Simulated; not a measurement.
## Honeycomb BP monolayer in a perpendicular field

Aim: how the honeycomb BP monolayer screens a field along its normal, and what the field does to its bands. A positive field points along +c.

Method: plane-wave DFT, PBE-D3(BJ), built-in PAW.

## (1) Starting point

The cell holds 2 atoms: 1 P and 1 B. Its edges and angles: a = 3.210 Å, b = 3.210 Å, c = 31.000 Å, α = 90.0°, β = 90.0°, γ = 120.0°. Vacuum lies along c.

Structure file:

```cif
data_structure
_symmetry_space_group_name_H-M 'P 1'
_symmetry_Int_Tables_number 1
_cell_length_a 3.2100
_cell_length_b 3.2100
_cell_length_c 31.0000
_cell_angle_alpha 90.000
_cell_angle_beta 90.000
_cell_angle_gamma 120.000
_cell_volume 276.63
loop_
_atom_site_label
_atom_site_type_symbol
_atom_site_fract_x
_atom_site_fract_y
_atom_site_fract_z
_atom_site_occupancy
P1 P 0.66667 0.33333 0.50000 1
B2 B 0.33333 0.66667 0.50000 1
```

## (2) Relaxation

The starting cell is a guess, so the in-plane lattice and the atoms are relaxed first, with the slab cut off from its images along the normal.

Contents of input.yaml:

```yaml
crystal:
  lattice:
    - [3.21, 0.0, 0.0]
    - [-1.605, 2.7799415461, 0.0]
    - [0.0, 0.0, 31.0]
  atoms:
    - { symbol: P, position: [0.6666666667, 0.3333333333, 0.5] }
    - { symbol: B, position: [0.3333333333, 0.6666666667, 0.5] }
  periodic: [true, true, false]
kpoints:
  mp_grid: { grid: [12, 12, 1] }
hamiltonian:
  xc: pbe
  dispersion: d3bj
scf:
  occupations: { method: fermi_dirac, width: 0.05 }
  convergence: { dr2_threshold: 1.0e-09 }
relax:
  f_tol: 0.004
  max_steps: 90
  cell: {}
output:
  write_potential: true
  write_density: true
  volumetric_format: npy
```

Run with:

```console
$ dft run input.yaml --threads 2 --pin off --max-ram 3072MiB --backend cpu --events-out ev --progress --plain --runs-dir out
```

Numbers of over 12 decimals in the logs are rounded to 6 here.

Log:

```text
Warning: relax.cell: scf.convergence.dr2_threshold = 1e-9 eV is looser than the 2e-10 eV advised for a relaxation that steers and ends on the stress (1e-10 eV for each atom of the cell: 2). What an SCF threshold leaves in a stress goes as its square root, and in the free energy as the threshold itself, and one threshold admits the most on a small cell: [figures from the program's tests cut] Set scf.convergence.dr2_threshold to 2e-10 eV or tighter. The threshold is an SCF's pass mark: one that does not reach it within its budget of iterations ends unconverged, or closes short of it on a stop that the run arms, and scf.convergence.dr2_threshold's page says what that costs each kind of run
Engine: dft, aarch64-unknown-linux-gnu
Pseudopotentials: kind: paw
Pseudopotential: P, paw, valence charge 5, recommended cutoff 420 eV (normal), P.paw
Pseudopotential: B, paw, valence charge 3, recommended cutoff 420 eV (normal), B.paw
Functional definition: PBE
  parameter kappa = 0.804
  parameter beta = 0.066725
  exchange = pbe_x(kappa = kappa, mu = beta*pi^2/3)
  correlation = pbe_c(beta = beta)
Crystal: 2 atoms, lattice volume = 276.632 Å³
Basis set: ecut = 420 eV, 5479 PW (Γ), exchange–correlation on 48×48×432 points (8 copies of the dense FFT grid, shifted against one another)
Bands: 8, of which v1, the nominal top of the filled ones, is band 4 counted from 1 (3 counted from 0)
Symmetry: 12 space group operations
Space group: P-6m2 (ITA 187), of the structure as read, at distance tolerance 6.5e-5 Å
k-points: 19 of 144 (time reversal used)
Non-local potential: P, projectors of the file, l = 0: 2, l = 1: 2, l = 2: 2
Non-local potential: B, projectors of the file, l = 0: 2, l = 1: 2, l = 2: 1
PAW form: soft (Blöchl's): semilocal exchange-correlation on the pseudo side does not see the compensation charge
PAW one-centre angular grid: P, 110 points (default); XC on 64 Gauss nodes
PAW one-centre angular grid: B, 110 points (default); XC on 64 Gauss nodes
Initial density: superposition of atomic densities (neutral atoms: chi_scale 0, normalization atom), corrected by the library's trained network
Initial wavefunctions: pseudopotential atomic-orbital guess
Functional: x = pbe(κ = 0.804, μ = 0.219515), c = pbe(β = 0.066725)
SCF iter   1: F=—  HF=-911.938341 eV  |F-HF|=—  |Δ(HF+E_count)|=         —  Δρ=7.61e-4  dr2=1.72e-3  ethr=1.77e-3  ⟨swp⟩=10.5  Hψ=1955  notcnv=0
preconditioner: auto → none  [insulator: Δε(μ)=0.861 eV  Ē_g=11.220 eV  σ=0.050 eV  W_gap=1.00  n_scr=14 (ndim 8)  ℏωp=6.3 eV  f_vac=0.826  D(μ)=0.00/eV (n_scr^D=0)  ε∞_Penn≈1.3]
SCF iter   2: F=—  HF=-911.939594 eV  |F-HF|=—  |Δ(HF+E_count)|=   1.25e-3  Δρ=2.74e-4  dr2=1.95e-4  ethr=2.15e-5  ⟨swp⟩=3.5  Hψ=535  notcnv=0
SCF iter   3: F=—  HF=-911.939964 eV  |F-HF|=—  |Δ(HF+E_count)|=   3.70e-4  Δρ=1.14e-4  dr2=2.73e-5  ethr=2.44e-6  ⟨swp⟩=2.7  Hψ=287  notcnv=0
SCF iter   4: F=—  HF=-911.940043 eV  |F-HF|=—  |Δ(HF+E_count)|=   7.88e-5  Δρ=1.78e-5  dr2=1.01e-6  ethr=3.41e-7  ⟨swp⟩=3.1  Hψ=329  notcnv=0
SCF iter   5: F=—  HF=-911.940051 eV  |F-HF|=—  |Δ(HF+E_count)|=   7.55e-6  Δρ=9.59e-6  dr2=3.71e-7  ethr=1.26e-8  ⟨swp⟩=2.7  Hψ=323  notcnv=0
SCF iter   6: F=—  HF=-911.940051 eV  |F-HF|=—  |Δ(HF+E_count)|=   9.43e-8  Δρ=2.47e-6  dr2=2.22e-8  ethr=4.64e-9  ⟨swp⟩=2.7  Hψ=245  notcnv=0
SCF iter   7: F=—  HF=-911.940051 eV  |F-HF|=—  |Δ(HF+E_count)|=   1.62e-8  Δρ=5.34e-7  dr2=1.11e-9  ethr=2.78e-10  ⟨swp⟩=2.9  Hψ=251  notcnv=0
SCF iter   8: F=-911.940051 eV  HF=-911.940051 eV  |F-HF|=4.77e-12  |Δ(HF+E_count)|=  7.35e-10  Δρ=5.09e-8  dr2=6.40e-12  ethr=1.25e-11  ⟨swp⟩=10.7  Hψ=935  notcnv=0
SCF 1 converged in 8 iterations: F = -911.940051 eV  dr2 = 6.40e-12
  greatest PAW one-centre occupation: 0.776 electrons in one spin orbital (limit 2), on the P atom at site 0 (counted from 0), in its partial waves of l = 0
relax step   1: F+E_penalty+E_count = -911.94005072 eV  Δ(F+E_penalty+E_count) = +0.000e0 eV  max|allowed force component| = 1.619e-16 eV/Å  Δτ_max = 0.0000 Å  P = -0.243 N/m  Ω = 276.632 Å³  fix = [c, alpha, beta]  reactions: c -0.000 N/m  (8 SCF iters, accepted)
Crystal: 2 atoms, lattice volume = 276.304 Å³
Initial density: handed on by an earlier stage of this run
Initial wavefunctions: those handed on with the density
iter 1 solved again at ethr=4.30e-7 eV; its pass at ethr=3.10e-3 eV (dr2=3.44e-5 eV) is discarded
SCF iter   1: F=—  HF=-911.940209 eV  |F-HF|=—  |Δ(HF+E_count)|=         —  Δρ=9.12e-5  dr2=3.56e-5  ethr=4.30e-7  ⟨swp⟩=2.9  Hψ=1434  notcnv=0
preconditioner: auto → none  [insulator: Δε(μ)=0.887 eV  Ē_g=11.245 eV  σ=0.050 eV  W_gap=1.00  n_scr=14 (ndim 8)  ℏωp=6.3 eV  f_vac=0.832  D(μ)=0.00/eV (n_scr^D=0)  ε∞_Penn≈1.3]
SCF iter   2: F=—  HF=-911.940195 eV  |F-HF|=—  |Δ(HF+E_count)|=   1.34e-5  Δρ=2.66e-5  dr2=2.40e-6  ethr=4.30e-7  ⟨swp⟩=2.4  Hψ=234  notcnv=0
SCF iter   3: F=—  HF=-911.940196 eV  |F-HF|=—  |Δ(HF+E_count)|=   6.65e-7  Δρ=8.28e-6  dr2=1.68e-7  ethr=3.00e-8  ⟨swp⟩=3.1  Hψ=278  notcnv=0
SCF iter   4: F=—  HF=-911.940198 eV  |F-HF|=—  |Δ(HF+E_count)|=   1.85e-6  Δρ=3.06e-6  dr2=1.82e-8  ethr=2.10e-9  ⟨swp⟩=2.7  Hψ=253  notcnv=0
SCF iter   5: F=-911.940198 eV  HF=-911.940198 eV  |F-HF|=3.26e-10  |Δ(HF+E_count)|=  3.26e-11  Δρ=5.84e-7  dr2=8.93e-10  ethr=1.25e-11  ⟨swp⟩=10.2  Hψ=1169  notcnv=0
SCF 2 converged in 5 iterations: F = -911.940198 eV  dr2 = 8.93e-10
relax step   2: F+E_penalty+E_count = -911.94019787 eV  Δ(F+E_penalty+E_count) = -1.471e-4 eV  max|allowed force component| = 1.665e-16 eV/Å  Δτ_max = 0.0000 Å  P = -0.133 N/m  Ω = 276.304 Å³  energy of the carried Pulay correction = +2.296e-5 eV  fix = [c, alpha, beta]  reactions: c -0.000 N/m  (5 SCF iters, accepted)
Crystal: 2 atoms, lattice volume = 275.912 Å³
iter 1 solved again at ethr=6.19e-7 eV; its pass at ethr=3.10e-3 eV (dr2=4.96e-5 eV) is discarded
SCF iter   1: F=—  HF=-911.940297 eV  |F-HF|=—  |Δ(HF+E_count)|=         —  Δρ=1.10e-4  dr2=5.16e-5  ethr=6.19e-7  ⟨swp⟩=2.7  Hψ=1436  notcnv=0
preconditioner: auto → none  [insulator: Δε(μ)=0.884 eV  Ē_g=11.254 eV  σ=0.050 eV  W_gap=1.00  n_scr=14 (ndim 8)  ℏωp=6.3 eV  f_vac=0.832  D(μ)=0.00/eV (n_scr^D=0)  ε∞_Penn≈1.3]
SCF iter   2: F=—  HF=-911.940278 eV  |F-HF|=—  |Δ(HF+E_count)|=   1.85e-5  Δρ=3.19e-5  dr2=3.43e-6  ethr=6.19e-7  ⟨swp⟩=2.5  Hψ=240  notcnv=0
SCF iter   3: F=—  HF=-911.940276 eV  |F-HF|=—  |Δ(HF+E_count)|=   2.47e-6  Δρ=9.98e-6  dr2=2.38e-7  ethr=4.29e-8  ⟨swp⟩=2.8  Hψ=267  notcnv=0
SCF iter   4: F=—  HF=-911.940277 eV  |F-HF|=—  |Δ(HF+E_count)|=   1.66e-6  Δρ=3.69e-6  dr2=2.65e-8  ethr=2.98e-9  ⟨swp⟩=2.7  Hψ=254  notcnv=0
SCF iter   5: F=—  HF=-911.940277 eV  |F-HF|=—  |Δ(HF+E_count)|=  7.10e-10  Δρ=6.55e-7  dr2=1.00e-9  ethr=3.31e-10  ⟨swp⟩=2.6  Hψ=245  notcnv=0
SCF iter   6: F=-911.940277 eV  HF=-911.940277 eV  |F-HF|=3.41e-13  |Δ(HF+E_count)|=  2.01e-11  Δρ=5.59e-8  dr2=8.43e-12  ethr=1.25e-11  ⟨swp⟩=10.5  Hψ=905  notcnv=0
SCF 3 converged in 6 iterations: F = -911.940277 eV  dr2 = 8.43e-12
relax step   3: F+E_penalty+E_count = -911.94027745 eV  Δ(F+E_penalty+E_count) = -7.958e-5 eV  max|allowed force component| = 2.776e-16 eV/Å  Δτ_max = 0.0000 Å  P = +0.001 N/m  Ω = 275.912 Å³  energy of the carried Pulay correction = +5.047e-5 eV  fix = [c, alpha, beta]  reactions: c +0.000 N/m  (6 SCF iters, accepted)
Initial wavefunctions: pseudopotential atomic-orbital guess (no wavefunctions were taken with the density)
iter 1 solved again at ethr=1.46e-6 eV; its pass at ethr=3.10e-3 eV (dr2=1.17e-4 eV) is discarded
SCF iter   1: F=—  HF=-911.940224 eV  |F-HF|=—  |Δ(HF+E_count)|=         —  Δρ=2.02e-6  dr2=3.52e-9  ethr=1.46e-6  ⟨swp⟩=4.8  Hψ=2603  notcnv=0
eigensolver tolerance schedule: the retry pair's looser diagonalisation over-reported the residual by 33160.28 of it (diagonalisation noise at an unbounded share of the residual, at the tolerance the schedule requests for it); recorded, not acted on — ethr = c·dr2/N_el stays at c = 1.0e-1
preconditioner: auto → none  [insulator: Δε(μ)=0.889 eV  Ē_g=11.249 eV  σ=0.050 eV  W_gap=1.00  n_scr=14 (ndim 8)  ℏωp=6.3 eV  f_vac=0.832  D(μ)=0.00/eV (n_scr^D=0)  ε∞_Penn≈1.3]
SCF iter   2: F=—  HF=-911.940228 eV  |F-HF|=—  |Δ(HF+E_count)|=   4.07e-6  Δρ=1.29e-6  dr2=3.57e-9  ethr=4.40e-11  ⟨swp⟩=5.4  Hψ=456  notcnv=0
SCF iter   3: F=-911.940228 eV  HF=-911.940228 eV  |F-HF|=1.02e-9  |Δ(HF+E_count)|=  3.89e-10  Δρ=8.45e-7  dr2=6.14e-10  ethr=1.25e-11  ⟨swp⟩=12.8  Hψ=1395  notcnv=0
SCF 4 converged in 3 iterations: F = -911.940228 eV  dr2 = 6.14e-10
relax step   4: F+E_penalty+E_count = -911.94022842 eV  Δ(F+E_penalty+E_count) = +4.903e-5 eV  max|allowed force component| = 2.591e-16 eV/Å  Δτ_max = 0.0000 Å  P = -0.000 N/m  Ω = 275.912 Å³  fix = [c, alpha, beta]  reactions: c -0.000 N/m  stress off target by 1.86e-4 N/m on what of the cell is left free  SCF on the basis re-selected at this cell (its energy is not comparable with the rows above)  (3 SCF iters)
basis re-selected at this cell: Δ(F+E_penalty+E_count) = +4.903e-5 eV, ΔP = -0.001 N/m vs the last step (what re-selecting the basis moved, of the pressure what is left beyond the Pulay correction that the steps carried, after the strain that the cell walked since its last selection, with what the two solves' SCF thresholds leave and, on support functions, any second-order correction that the steps lacked; it is no m [...]
SCF converged after 3 iterations
Free energy (F): -911.940228 eV
Harris-Foulkes:  -911.940228 eV  (|F-HF|=1.02e-9)
Internal energy: -911.940225 eV  (E = F + TS)
E sigma→0 (E₀):  -911.940227 eV
Entropy (-TS):   -0.000004 eV (-0.002 meV/atom)
Fermi energy:    -4.666480 eV
--- Per-component energies (eV) ---
  E_band       = -89.149240
  E_kinetic    = 118.731332
  E_local      = -4715.639706  (includes V_loc(G=0)·N_el)
  E_nonlocal   = 45.992286
  E_hartree    = 2285.064627
  E_xc         = -93.093392
  E_vxc        = -98.026442  (∫ρ·V_xc dr)
  E_paw        = -648.107327  (= ΣΔE_a)
  E_vpaw       = -10.335993  (= ΣTr[D̂ρ^β])
  E_aug_tail   = 0.000000  (compensation charges beyond the density's cutoff)
  E_ewald      = 2095.369058
  E_disp       = -0.257103  (pairwise vdW)
  E_smearing   = -0.000004  (= −TS)
  E_closure    = 0.000000  (closes the sum)
  Σ components = -911.940228   (vs F -911.940228, Δ=0.00e0)
--- Forces (eV/Å), atoms counted from 1 ---
  atom   1  P      0.00000000    -0.00000000     0.00000000
  atom   2  B      0.00000000    -0.00000000     0.00000000
  max |Σ_I F_I| component: 6.66e-16 eV/Å
--- 2D stress c σ (N/m, compression-positive) ---
       -0.000186      -0.000000       0.000000
       -0.000000      -0.000186       0.000000
        0.000000       0.000000      -0.000000
  P = ½ c Tr σ = -0.0002 N/m
--- Band table (eV; the first three rows and the last of 19) ---
  k-point 0: bands = ["-18.8296", "-9.2795", "-6.7701", "-6.7701", "-1.3642", "-0.4434", "-0.4434", "-0.2524"]
  k-point 1: bands = ["-18.7237", "-9.1644", "-7.3064", "-6.9752", "-1.2461", "-0.6274", "-0.1195", "-0.0129"]
  k-point 2: bands = ["-18.4087", "-8.8218", "-8.5709", "-7.4493", "-1.1492", "-0.7537", "0.2766", "0.7620"]
  k-point 18: bands = ["-15.3802", "-13.0384", "-11.4045", "-5.1110", "-4.2220", "1.2642", "2.1894", "3.3524"]
  the weakly bound empty levels are not read free of the cell's end (no_gap_told)
--- Relaxed structure (3 steps of the walk, 3 accepted, 1 SCFs on fresh bases) ---
  F+E_penalty+E_count = -911.94022842 eV   max|allowed force component| = 2.591e-16 eV/Å   (the final SCF, on the basis selected at the relaxed cell)
  cell:  # Å, volume = 275.9118 Å³
    - [3.205819, -2.321051152365766e-19, 0]
    - [-1.602909, 2.776320, 0]
    - [0, 0, 31.0]
  atoms:
    - { symbol: P, position: [0.666667, 0.333333, 0.5] }
    - { symbol: B, position: [0.333333, 0.666667, 0.5] }
```

It took 9.5 s on 2 threads of Arm Neoverse V1, shared host; peak memory 0.44 GiB; 18 s of CPU time.

Step by step:

```
step  energy less that of the first step (eV)  largest force component (eV/Å)  volume (Å³)
   1                                   0.0000                          0.0000       276.63
   2                                  -0.0001                          0.0000       276.30
   3                                  -0.0002                          0.0000       275.91
  4*                                  -0.0002                          0.0000       275.91
```

Relaxation steps marked * repeat the geometry before them on a plane-wave basis chosen anew for their cell, so energy and pressure can jump there.

The run keeps the 12 symmetry operations that it works with, so distortions that break them were not tested.

```
cell as run  before  after  change
      a (Å)   3.210  3.206  -0.1 %
      b (Å)   3.210  3.206  -0.1 %
```

The relaxed structure:

```xyz
2
Lattice="3.2058 0.0000 0.0000 -1.6029 2.7763 0.0000 0.0000 0.0000 31.0000" Properties=species:S:1:pos:R:3
P     1.6029    0.9254   15.5000
B     0.0000    1.8509   15.5000
```

The lattice constant a goes from 3.210 to 3.206 Å.

(Continued in part 2 of 3.)

[Logs are printed without paths, hosts, clocks, repeated set-up lines and the standing remarks that a program may print on its own settings, such as how far it seeks lower states.]

[Hosts, paths, dates, database ids (printed as entryN), source tags and the programs' standing remarks are cut or masked in the printed files.]

[Maps of the electrostatic potential energy from the program leave out the sawtooth potential of an applied field or a dipole correction, so their vacuum need not be flat; planar profiles and work functions include it.]
